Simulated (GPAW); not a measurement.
Records of electronic-structure calculations.

## Screening of a field by VBr3 monolayer

The cell holds 8 atoms: 6 Br and 2 V. Its edges and angles: a = 6.609 Å, b = 6.609 Å, c = 20.929 Å, α = 90.0°, β = 90.0°, γ = 120.0°. Vacuum lies along c.

```xyz
8
Lattice="6.6091 0.0000 0.0000 -3.3046 5.7237 0.0000 0.0000 0.0000 20.9294" Properties=species:S:1:pos:R:3
Br    4.1402    0.0000    9.0000
Br   -2.0701    3.5856    9.0000
Br    1.2344    2.1381    9.0000
V     0.0000    3.8158   10.4647
V     3.3046    1.9079   10.4647
Br    2.4689    0.0000   11.9294
Br   -1.2344    2.1381   11.9294
Br    2.0701    3.5856   11.9294
```

* method: GPAW, PAW setups; slab in vacuum (and 2 further levels or steps)
* program: GPAW 26.7.0
* settings of one run: mode pw, cutoff 400 eV, PBE, k mesh (6, 6), fermi-dirac smearing, smearing width 0.05 eV, nbands 160, dipole on, probe 6.8 Å, vac 9 Å, collinear spin, starting moments 0 0 0 1 1 0 0 0 μB
* cost: 10 runs, 3.5 h in all on 1 thread of Intel Xeon Platinum 8259CL at 2.50GHz (Skylake/Cascade Lake), shared host (the runs of this entry)
* notes: One magnetic start was tried; another order may lie lower. The layer’s cell and atoms come from the relaxation; spin-orbit coupling and temperature are left out.
* work function, both faces: 5.61 eV
* dipole along the normal: 7.3e-4 e Å
* induced dipole per field: 0.964 e Å per V/Å
* out-of-plane polarisability per area, α/(ε0 A): 4.61 Å

The field induces 0.964 e Å per V/Å, a polarisable thickness α/(ε0 A) of 4.61 Å beside 2.93 Å between the outermost nuclei. A perfect conductor would give the distance between its two image planes; a dielectric of thickness t gives t(1 - 1/ε). The induced dipole is linear in the field over this range.

[Logs are printed without paths, hosts, clocks, repeated set-up lines and the standing remarks that a program may print on its own settings, such as how far it seeks lower states.]

[Hosts, paths, dates, database ids (printed as entryN), source tags and the programs' standing remarks are cut or masked in the printed files.]
